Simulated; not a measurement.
# Calculated records

```
Lattice dynamics of InBPt2 (built on the sites of a database entry of BPt)
1.0
     3.06566    0.00000    0.00000
    -1.53283    2.65494    0.00000
     0.00000    0.00000    6.99421
B In Pt
1 1 2
Direct
  0.33333 0.66667 0.25000
  0.66667 0.33333 0.75000
  0.00000 0.00000 0.06247
  0.00000 0.00000 0.43753
# method: DFT LDA, scalar-relativistic, plane waves, norm-conserving pseudopotentials
# program: unnamed code
# settings of one run: cutoff 1142.88 eV, 16×16×6 k-mesh, 2×2×1 q-mesh, Methfessel-Paxton occupations, smearing width 0.2 eV
# cost: 5 runs, 8 min in all on 8 threads of Intel Xeon Platinum 8488C (Sapphire Rapids), shared host (the runs of this entry)
# notes: The structure was built from a prototype and need not be the compound’s stable phase. The program’s warnings: phonon interpolation lacks quadrupole term. The q mesh is too sparse to interpolate, so only the solved wavevectors are given. With no gap, or one that is small against the smearing, the frequencies hang on the k mesh and the smearing, most of all near Kohn anomalies. Spin-orbit coupling is left out, which can matter for the heavy elements here. The starting cell was built on a prototype and not taken from a measurement, so the phase need not exist. These are harmonic frequencies at zero temperature: [rest of the remark cut]
# space group after relaxation (within 0.01 Å): P-6m2
# volume per atom: 14.2 Å³
# electronic character: no gap on this mesh
# highest optical mode at the zone centre (no LO-TO term): 478 cm⁻¹
# lowest optical zone-centre mode: 75.0 cm⁻¹
# lowest mode on the q mesh (acoustic modes at Γ apart): 55.5 cm⁻¹
# imaginary modes on the 2×2×1 q mesh: none
```

[Logs are printed without paths, hosts, clocks, repeated set-up lines and the standing remarks that a program may print on its own settings, such as how far it seeks lower states.]

[Hosts, paths, dates, database ids (printed as entryN), source tags and the programs' standing remarks are cut or masked in the printed files.]
